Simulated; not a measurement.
# Random alloy of the zinc-blende AlAs-InAs line, x = 0.625 (64 atoms), relaxed: mesh and functional compared

Which bonds does the relaxation leave, and how do the Kohn-Sham gap, forces and pressure change with k-mesh and functional?

Calculated with an electronic-structure code: Kohn-Sham DFT, PBE, PAW (set soft_2), plane waves; cutoff 420 eV, Γ point, fermi-dirac smearing of 0.025 eV.

**The cell**

The cell holds 64 atoms: 12 Al, 32 As and 20 In. Its edges and angles: a = 12.035 Å, b = 12.035 Å, c = 12.035 Å, α = 90.0°, β = 90.0°, γ = 90.0°. It derives from AlAs (zinc-blende AlAs-InAs) and InAs, repeated 2×2×2. Zinc-blende AlAs-InAs: 64 atoms, 20 of 32 Al sites given to In at random, cell and internal coordinates interpolated linearly between the end members (Vegard's rule); not relaxed, displaced by a Gaussian of 0.02 Å. Lattice constants are starting values near those of PBE.

Cell and atoms were relaxed with PBE. The walk converged after 4 steps by the program's count, with a largest force component of 0.0108 eV/Å; it began at an r.m.s. force component of 0.48 eV/Å. The edges went from 12.035, 12.035, 12.035 to 12.015, 12.017, 12.015 Å, and the volume from 27.237 to 27.106 Å³ an atom (-0.5 %).

The input of the reference single point:

```yaml
crystal:
  lattice:
    - [12.01486, 0.00143, 0.00112]
    - [0.00143, 12.01718, 0.00232]
    - [0.00112, 0.00232, 12.01481]
  atoms:
    - { symbol: Al, position: [0.99591, 0.99747, 0.9977] }
    - { symbol: As, position: [0.1158, 0.11492, 0.11814] }
    - { symbol: In, position: [0.99708, 0.2518, 0.24514] }
    - { symbol: As, position: [0.12459, 0.37557, 0.37416] }
    [... 58 atom lines left out ...]
    - { symbol: In, position: [0.74841, 0.74757, 0.50055] }
    - { symbol: As, position: [0.86628, 0.87991, 0.63211] }
kpoints:
  mp_grid: { grid: [1, 1, 1] }
hamiltonian:
  xc: pbe
scf:
  occupations: { method: fermi_dirac, width: 0.025 }
output:
  forces: true
  stress: true
  populations: true
  dos:
    method: { smearing: { sigma: 0.08 } }
    de: 0.05
    projected: { site_lists: { Al: [Al], As: [As], In: [In] } }
  eigenvalues: true
  write_density: true
  write_potential: true
  volumetric_format: npy
```

**Bonds after relaxation**

Bonds by pair of elements; cutoffs follow the first minimum of g(r), held within bounds set by covalent radii, and pairs that aren't listed don't count as bonded:

```tsv
pair A-B	cutoff (Å)	bonds	mean length (Å)	spread (Å)	shortest (Å)	B about A	A about B
As-In	3.08	80	2.66	0.016	2.62	2.5	4
As-Al	2.93	48	2.51	0.022	2.46	1.5	4
```

How many atoms have how many bonded neighbours:

```tsv
element	mean	4
Al	4	12
As	4	32
In	4	20
```

**Levels of theory**

Single points at the relaxed geometry:

| functional | k-mesh | Kohn-Sham gap (eV) | pressure (GPa) | r.m.s. force component (eV/Å) | SCF cycles | time |
| --- | --- | --- | --- | --- | --- | --- |
| PBE | 1×1×1 | 0.218 | 0.00 | 0.003 | 9 | 36 s |
| PBE | 2×2×2 | 0.233 | -0.05 | 0.013 | 9 | 6.1 min |
| HSE06 | 1×1×1 | 1.012 | -1.91 | 0.036 | 26 | 13 min |
| r2SCAN | 1×1×1 | 0.695 | -1.96 | 0.021 | 9 | 72 s |
| PBEsol | 1×1×1 | 0.139 | -2.22 | 0.031 | 8 | 33 s |

The gap is that between the highest filled and lowest empty Kohn-Sham level on the run's k-points. Cutoffs: 420 eV for PBE, HSE06 and PBEsol; 500 eV for r2SCAN. Times come from shared hosts and are rough.

**Findings**

The Kohn-Sham gap is 0.22 eV with PBE on the 1×1×1 mesh and 0.23 eV on 2×2×2. On the 1×1×1 mesh HSE06 changes the gap by +0.79 eV against PBE. Carrying that shift over to the 2×2×2 mesh gives 0.23 + 0.79 = 1.03 eV, an estimate that takes the shift to be alike at all k-points. On the reference's mesh the gap changes with r2SCAN by +0.48 eV and PBEsol by -0.08 eV. Against the reference the pressure changes with HSE06 by -1.9 GPa, r2SCAN by -2.0 GPa and PBEsol by -2.2 GPa; a negative change means a smaller volume than PBE would take. The denser mesh moves the energy by -69.2 meV/atom and the pressure by -0.06 GPa, so the reference mesh, on which the relaxation ran, isn't converged.

Limits: All single points share the geometry relaxed with PBE. One random arrangement of the atoms on their sites. In some runs the program notes that it cut back its work space to fit the memory limit, the gap was narrow in the semilocal warm-up, the exchange threshold is loose for the stress and the SCF threshold is loose for the stress. Spin–orbit coupling is left out; it splits the top valence bands of compounds with Ge, As, Se, Sb or Te and narrows their gaps.

Wall times in the study that this comes from, which may hold more runs than are used here (Al3In5As8, 64 atoms), all on 4 threads of Arm Neoverse V2, shared host:

| run | level | k-mesh | cutoff | wall time |
| --- | --- | --- | --- | --- |
| SCF | PBE | 1×1×1 | 420 eV | 17 s |
| cell relaxation | PBE | 1×1×1 | 420 eV | 97 s |
| SCF and DOS | PBE | 1×1×1 | 420 eV | 36 s |
| SCF and DOS | PBE | 2×2×2 | 420 eV | 6.1 min |
| SCF and DOS | HSE06 | 1×1×1 | 420 eV | 13 min |
| SCF and DOS | r2SCAN | 1×1×1 | 500 eV | 72 s |
| SCF and DOS | PBEsol | 1×1×1 | 420 eV | 33 s |

[Logs are printed without paths, hosts, clocks, repeated set-up lines and the standing remarks that a program may print on its own settings, such as how far it seeks lower states.]

[Hosts, paths, dates, database ids (printed as entryN), source tags and the programs' standing remarks are cut or masked in the printed files.]
